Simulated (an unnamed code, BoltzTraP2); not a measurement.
**Strain and the band edges of KMgBr3 (invented, perovskite type)**

Wanted: volume and shear deformation potentials of KMgBr3 (invented, perovskite type), with elastic constants from the same runs.

Calculated with the unnamed code; DFT PBE, scalar-relativistic, plane waves, PAW.

## 1. Set-up

The structure is cubic, space group Pm-3m (No. 221). The conventional cell has a = 5.360 Å, b = 5.360 Å, c = 5.360 Å, α = 90.00°, β = 90.00°, γ = 90.00°. K has 12 Br at 3.79 Å nearest. Mg has 6 Br at 2.68 Å nearest. Nearest to Br lie 2 Mg at 2.68 Å and 4 K at 3.79 Å. Farther neighbours and most contacts between anions are not listed.

## 2. Tight relaxation

The runs that follow take small differences, which need a base closer to rest than an ordinary relaxation gives.

Contents of input.yaml:

```yaml
crystal:
  lattice:
    - [5.36, 0.0, 0.0]
    - [0.0, 5.36, 0.0]
    - [0.0, 0.0, 5.36]
  atoms:
    - { symbol: K, position: [0.0, 0.0, 0.0] }
    - { symbol: Mg, position: [0.5, 0.5, 0.5] }
    - { symbol: Br, position: [0.5, 0.5, 0.0] }
    - { symbol: Br, position: [0.5, 0.0, 0.5] }
    - { symbol: Br, position: [0.0, 0.5, 0.5] }
kpoints:
  mp_grid: { grid: [4, 4, 4] }
hamiltonian:
  xc: pbe
scf:
  occupations: { method: fixed }
output:
  forces: true
  stress: true
  eigenvalues: true
  write_density: true
  write_potential: true
  elf: true
  volumetric_format: npy
relax:
  adjacent_minimum: "off"
  f_tol: 0.001
  max_steps: 60
  cell: { stress_tol: 0.01 }
```

Started as:

```sh
$ dft run input.yaml --threads 4 --pin off --max-ram 9216MiB --backend cpu --events-out ev --progress --plain --runs-dir out
```

Numbers of over 12 decimals in the logs are rounded to 6 here.

What it wrote:

```text
Engine: dft, x86_64-unknown-linux-gnu
Pseudopotentials: kind: paw
Pseudopotential: K, paw, valence charge 9, recommended cutoff 420 eV (normal), K.paw
Pseudopotential: Mg, paw, valence charge 10, recommended cutoff 420 eV (normal), Mg.paw
Pseudopotential: Br, paw, valence charge 7, recommended cutoff 420 eV (normal), Br.paw
Functional definition: PBE
  parameter kappa = 0.804
[...]
cell:  # Å, volume = 154.0404 Å³
    - [5.360577, 0, 0.0]
    - [0, 5.360577, 0.0]
    - [0, 0.0, 5.360577]
  atoms:
    - { symbol: K, position: [0, 0, 0] }
    - { symbol: Mg, position: [0.500000, 0.500000, 0.500000] }
    - { symbol: Br, position: [0.500000, 0.500000, 0] }
    - { symbol: Br, position: [0.500000, 0, 0.500000] }
    - { symbol: Br, position: [0, 0.500000, 0.500000] }
[key lines of the parts left out:]
SCF converged after 10 iterations
Free energy (F): -11818.916754 eV
Fermi energy:    2.353776 eV
P = ⅓ Tr σ = 0.0051 GPa (0.051 kbar)
```

The job ended after 1.3 s (4 threads of AMD EPYC 9R45, shared host; peak memory 0.47 GiB; 4.1 s of CPU time).

Little changed from the start: no atom moved by 0.005 Å and no cell edge by 0.1 %.

A gap read on the k-mesh alone can miss the band edges.

This step gave:

| Property | Result |
| --- | --- |
| free energy | -11818.9168 eV |
| pressure | 0.005099 GPa |
| energy per atom | -2363.7834 eV |
| volume per atom | 30.81 Å³ |
| VBM k | -0.5, -0.5, -0.5 |
| CBM k | 0, 0, 0 |
| gap on the ground-state mesh | 2.664 eV |
| direct gap on the ground-state mesh | 3.133 eV |

## 3. Effective masses

The curvature is taken from levels at small steps around each extremum, in 13 directions and at two step lengths.

Contents of input.yaml:

```yaml
crystal:
  lattice:
    - [5.3605768829, 0.0, 0.0]
    - [0.0, 5.3605768829, 0.0]
    - [0.0, 0.0, 5.3605768829]
  atoms:
    - { symbol: K, position: [0.0, 0.0, 0.0] }
    - { symbol: Mg, position: [0.5, 0.5, 0.5] }
    - { symbol: Br, position: [0.5, 0.5, 0.0] }
    - { symbol: Br, position: [0.5, 0.0, 0.5] }
    - { symbol: Br, position: [0.0, 0.5, 0.5] }
kpoints:
  mp_grid: { grid: [4, 4, 4] }
hamiltonian:
  xc: pbe
scf:
  occupations: { method: gaussian, width: 0.01 }
  n_extra_bands: 11
output:
  eigenvalues: true
  eigenstates:
    kpoints:
      - [0.0, 0.0, 0.0]
      - [0.006825298, 0.0, 0.0]
      - [0.0, 0.006825298, 0.0]
      - [0.0, 0.0, 0.006825298]
      - [0.004826215, 0.004826215, 0.0]
      - [0.004826215, -0.004826215, 0.0]
      - [0.004826215, 0.0, 0.004826215]
      - [0.004826215, 0.0, -0.004826215]
      [... 151 more points cut here ...]
checkpoint:
  read: start.run
  write: ck
  compress: false
  write_wavefunctions: false
  write_every: 100000
```

What it wrote:

```text
Warning: checkpoint.read: basis.xc_grid differs: saved 2, current 1 (points along each axis for each point of the dense box; where the key is left out runs that use forces, runs that use the stress, dielectric runs by a finite field, finite-displacement phonons, runs of phonons.displacement_patterns under a GGA or a meta-GGA, phonons by method: dfpt, dielectric runs by the response, runs on support functions, runs on [...]
[...]
--- Band table (eV; the first three rows and the last of 10) ---
  k-point 0: bands = [... 16 lower, 1.5913, 1.8852, 1.8852, 1.8852, 5.0171, 6.6609, 8.5378, 8.5378, ... 7 higher]
  k-point 1: bands = [... 16 lower, 1.4226, 1.4751, 1.7888, 1.7888, 5.9744, 7.3412, 8.8415, 9.1640, ... 7 higher]
  k-point 2: bands = [... 16 lower, 1.1870, 1.3665, 1.7447, 1.7447, 7.2128, 8.6309, 8.6686, 9.8886, ... 7 higher]
  k-point 9: bands = [... 16 lower, 1.2873, 2.3538, 2.3538, 2.3538, 7.6966, 8.0037, 8.0037, 8.0037, ... 7 higher]
[key lines of the parts left out:]
SCF converged after 3 iterations
Free energy (F): -11818.916527 eV
Fermi energy:    3.685443 eV
```

It took 2.6 s on 4 threads; peak memory 0.66 GiB; 9.7 s of CPU time.

Numbers from this step:

* free energy: -11818.9165 eV
* energy per atom: -2363.7833 eV
* gap: 2.663 eV
* gap on the ground-state mesh: 2.663 eV
* direct gap on the ground-state mesh: 3.132 eV
* least direct gap at the extrema: 3.132 eV

Principal masses from central differences at 0.008 and 0.03 1/Å; none where several bands meet, where no mass tensor could be fitted or where the gap at the point is too small for a parabola. Band extrema:

```csv
band,point,k1,k2,k3,valleys in the zone,degeneracy,E - E_VBM (eV),direct gap there (eV),m1 (m_e),m2 (m_e),m3 (m_e),DOS mass of one valley (m_e),conductivity mass (m_e),non-parabolicity (1/eV)
conduction,Γ,0,0,0,1,1,2.663,3.132,0.27,0.27,0.27,0.27,0.27,-
valence,R,-0.5,-0.5,-0.5,1,3,0,5.343,-,-,-,-,-,-
valence,Γ,0,0,0,1,3,-0.4686,3.132,-,-,-,-,-,-
```

The refined gap is 2.663 eV, within a few meV of the value on the ground-state mesh. The valence top is threefold here, which spin–orbit coupling would split.

## 4. Strained cell: uniform, +0.5 %

Uniform scaling of the cell gives the volume potentials and the stiffness against it.

The cell differs from the one that the last finished run ended in (a 5.361 → 5.387 Å, b 5.361 → 5.387 Å, c 5.361 → 5.387 Å).

Contents of input.yaml:

```yaml
crystal:
  lattice:
    - [5.3873797673, 0.0, 0.0]
    - [0.0, 5.3873797673, 0.0]
    - [0.0, 0.0, 5.3873797673]
  atoms:
    - { symbol: K, position: [0.0, 0.0, 0.0] }
    - { symbol: Mg, position: [0.5, 0.5, 0.5] }
    - { symbol: Br, position: [0.5, 0.5, 0.0] }
    - { symbol: Br, position: [0.5, 0.0, 0.5] }
    - { symbol: Br, position: [0.0, 0.5, 0.5] }
kpoints:
  mp_grid: { grid: [4, 4, 4] }
hamiltonian:
  xc: pbe
scf:
  occupations: { method: gaussian, width: 0.01 }
  n_extra_bands: 9
output:
  forces: true
  stress: true
  eigenvalues: true
  eigenstates: { kpoints: [[0.0, 0.0, 0.0], [0.5, 0.5, 0.5]] }
  write_potential: true
  volumetric_format: npy
```

What it wrote:

```text
[...]
Crystal: 5 atoms, lattice volume = 156.363 Å³
Basis set: ecut = 420 eV, 3071 PW (Γ), exchange–correlation on 80×80×80 points (8 copies of the dense FFT grid, shifted against one another)
Bands: 29, of which v1, the nominal top of the filled ones, is band 20 counted from 1 (19 counted from 0)
Symmetry: 48 space group operations
[...]
k-points: 10 of 64
[...]
k-point 0: bands = [... 16 lower, 1.4806, 1.7614, 1.7614, 1.7614, 4.8315, 6.5245, 8.4253, 8.4253, ... 5 higher]
  k-point 1: bands = [... 16 lower, 1.3167, 1.3688, 1.6689, 1.6689, 5.7836, 7.1908, 8.7172, 9.0387, ... 5 higher]
  k-point 2: bands = [... 16 lower, 1.0875, 1.2643, 1.6272, 1.6272, 7.0042, 8.4675, 8.5261, 9.7738, ... 5 higher]
  k-point 9: bands = [... 16 lower, 1.1702, 2.2229, 2.2229, 2.2229, 7.5675, 7.8508, 7.8508, 7.8508, ... 5 higher]
[key lines of the parts left out:]
SCF converged after 6 iterations
Free energy (F): -11818.914141 eV
Fermi energy:    3.527191 eV
P = ⅓ Tr σ = -0.3601 GPa (-3.601 kbar)
```

Run time: 0.52 s. Hardware: 4 threads; peak memory 0.47 GiB; 1.6 s of CPU time.

From the run's Fermi level; bands 1 to 20 are filled. Levels at the listed points:

```csv
k1,k2,k3,band 18 (eV),band 19 (eV),band 20 (eV),band 21 (eV),band 22 (eV),band 23 (eV)
0,0,0,-1.766,-1.766,-1.766,1.304,2.997,4.898
0.5,0.5,0.5,-1.304,-1.304,-1.304,4.04,4.324,4.324
```

The pressure is -0.36 GPa.

The run ends at a pressure of -0.36 GPa.

## 5. Strained cell: uniform, -0.5 %

The opposite sign, so that central differences cancel the even orders.

The cell differs from the one that the last finished run ended in (a 5.387 → 5.334 Å, b 5.387 → 5.334 Å, c 5.387 → 5.334 Å).

Changes to input.yaml since step 4:

```diff
@@ -2,5 +2,5 @@
   lattice:
-    - [5.3873797673, 0.0, 0.0]
-    - [0.0, 5.3873797673, 0.0]
-    - [0.0, 0.0, 5.3873797673]
+    - [5.3337739985, 0.0, 0.0]
+    - [0.0, 5.3337739985, 0.0]
+    - [0.0, 0.0, 5.3337739985]
   atoms:
```

What it wrote:

```text
[...]
Crystal: 5 atoms, lattice volume = 151.741 Å³
Basis set: ecut = 420 eV, 2945 PW (Γ), exchange–correlation on 72×72×72 points (8 copies of the dense FFT grid, shifted against one another)
Bands: 29, of which v1, the nominal top of the filled ones, is band 20 counted from 1 (19 counted from 0)
Symmetry: 48 space group operations
[...]
k-points: 10 of 64
[...]
k-point 0: bands = [... 16 lower, 1.7045, 2.0119, 2.0119, 2.0119, 5.2077, 6.8003, 8.6515, 8.6515, ... 5 higher]
  k-point 1: bands = [... 16 lower, 1.5308, 1.5835, 1.9114, 1.9114, 6.1695, 7.4953, 8.9671, 9.2909, ... 5 higher]
  k-point 2: bands = [... 16 lower, 1.2886, 1.4707, 1.8649, 1.8649, 7.4262, 8.7961, 8.8135, 10.0054, ... 5 higher]
  k-point 9: bands = [... 16 lower, 1.4073, 2.4876, 2.4876, 2.4876, 7.8279, 8.1597, 8.1597, 8.1597, ... 5 higher]
[key lines of the parts left out:]
SCF converged after 6 iterations
Free energy (F): -11818.913917 eV
Fermi energy:    3.847711 eV
P = ⅓ Tr σ = 0.3976 GPa (3.976 kbar)
```

It took 0.5 s on 4 threads; peak memory 0.45 GiB.

From the run's Fermi level; bands 1 to 20 are filled. Levels at the listed points:

```csv
k1,k2,k3,band 18 (eV),band 19 (eV),band 20 (eV),band 21 (eV),band 22 (eV),band 23 (eV)
0,0,0,-1.836,-1.836,-1.836,1.36,2.953,4.804
0.5,0.5,0.5,-1.36,-1.36,-1.36,3.98,4.312,4.312
```

The pressure is 0.40 GPa.

The run ends at a pressure of 0.40 GPa.

## 6. Strained cell: along z, +0.5 %

A stretch along z lowers the symmetry: it can split degenerate edges and shift valleys on the z axis against those on x and y.

The cell differs from the one that the last finished run ended in (a 5.334 → 5.361 Å, b 5.334 → 5.361 Å, c 5.334 → 5.387 Å).

Changes to input.yaml since step 5:

```diff
@@ -2,5 +2,5 @@
   lattice:
-    - [5.3337739985, 0.0, 0.0]
-    - [0.0, 5.3337739985, 0.0]
-    - [0.0, 0.0, 5.3337739985]
+    - [5.3605768829, 0.0, 0.0]
+    - [0.0, 5.3605768829, 0.0]
+    - [0.0, 0.0, 5.3873797673]
   atoms:
```

What it wrote:

```text
[...]
Crystal: 5 atoms, lattice volume = 154.811 Å³
Basis set: ecut = 420 eV, 2971 PW (Γ), exchange–correlation on 72×72×80 points (8 copies of the dense FFT grid, shifted against one another)
Bands: 29, of which v1, the nominal top of the filled ones, is band 20 counted from 1 (19 counted from 0)
Symmetry: 16 space group operations
[...]
k-points: 18 of 64
[...]
k-point 0: bands = [... 16 lower, 1.5562, 1.8421, 1.8421, 1.8470, 4.9555, 6.6149, 8.4937, 8.5062, ... 5 higher]
  k-point 1: bands = [... 16 lower, 1.3916, 1.4384, 1.7504, 1.7504, 5.9037, 7.2866, 8.7995, 9.1079, ... 5 higher]
  k-point 2: bands = [... 16 lower, 1.1644, 1.3337, 1.7081, 1.7081, 7.1230, 8.5579, 8.6208, 9.8518, ... 5 higher]
  k-point 17: bands = [... 16 lower, 1.2503, 2.3062, 2.3062, 2.3171, 7.6534, 7.9276, 7.9650, 7.9650, ... 5 higher]
[key lines of the parts left out:]
SCF converged after 6 iterations
Free energy (F): -11818.916253 eV
Fermi energy:    3.636318 eV
P = ⅓ Tr σ = -0.1185 GPa (-1.185 kbar)
```

Wall time 0.71 s (4 threads); peak memory 0.49 GiB; 2.3 s of CPU time.

From the run's Fermi level; bands 1 to 20 are filled. Levels at the listed points:

```csv
k1,k2,k3,band 18 (eV),band 19 (eV),band 20 (eV),band 21 (eV),band 22 (eV),band 23 (eV)
0,0,0,-1.794,-1.794,-1.789,1.319,2.979,4.857
0.5,0.5,0.5,-1.33,-1.33,-1.319,4.017,4.291,4.329
```

At this level the gap is 2.64 eV on the k-mesh of the self-consistent run, which can miss the band edges.

## 7. Strained cell: along z, -0.5 %

The opposite sign, so that central differences cancel the even orders.

The cell differs from the one that the last finished run ended in (c 5.387 → 5.334 Å).

Changes to input.yaml since step 6:

```diff
@@ -4,3 +4,3 @@
     - [0.0, 5.3605768829, 0.0]
-    - [0.0, 0.0, 5.3873797673]
+    - [0.0, 0.0, 5.3337739985]
   atoms:
```

What it wrote:

```text
[...]
Crystal: 5 atoms, lattice volume = 153.270 Å³
Basis set: ecut = 420 eV, 2961 PW (Γ), exchange–correlation on 72×72×72 points (8 copies of the dense FFT grid, shifted against one another)
Bands: 29, of which v1, the nominal top of the filled ones, is band 20 counted from 1 (19 counted from 0)
Symmetry: 16 space group operations
[...]
k-points: 18 of 64
[...]
k-point 0: bands = [... 16 lower, 1.6328, 1.9238, 1.9289, 1.9289, 5.0810, 6.7068, 8.5690, 8.5817, ... 5 higher]
  k-point 1: bands = [... 16 lower, 1.4540, 1.5119, 1.8276, 1.8276, 6.0473, 7.3958, 8.8833, 9.2202, ... 5 higher]
  k-point 2: bands = [... 16 lower, 1.2096, 1.3994, 1.7816, 1.7816, 7.3047, 8.7044, 8.7162, 9.9257, ... 5 higher]
  k-point 17: bands = [... 16 lower, 1.3292, 2.3907, 2.4017, 2.4017, 7.7402, 8.0429, 8.0429, 8.0808, ... 5 higher]
[key lines of the parts left out:]
SCF converged after 6 iterations
Free energy (F): -11818.916187 eV
Fermi energy:    3.741347 eV
P = ⅓ Tr σ = 0.1340 GPa (1.340 kbar)
```

Run time: 0.7 s. Hardware: 4 threads; peak memory 0.49 GiB.

From the run's Fermi level; bands 1 to 20 are filled. Levels at the listed points:

```csv
k1,k2,k3,band 18 (eV),band 19 (eV),band 20 (eV),band 21 (eV),band 22 (eV),band 23 (eV)
0,0,0,-1.817,-1.812,-1.812,1.34,2.966,4.828
0.5,0.5,0.5,-1.351,-1.34,-1.34,3.999,4.302,4.302
```

The run ends at a pressure of 0.13 GPa.

(Part 1 of 2 ends here.)

[Launcher and loader lines and one remark on files are left out of these logs.]

[Logs are printed without paths, hosts, clocks, repeated set-up lines and the standing remarks that a program may print on its own settings, such as how far it seeks lower states.]

[Hosts, paths, dates, database ids (printed as entryN), source tags and the programs' standing remarks are cut or masked in the printed files.]
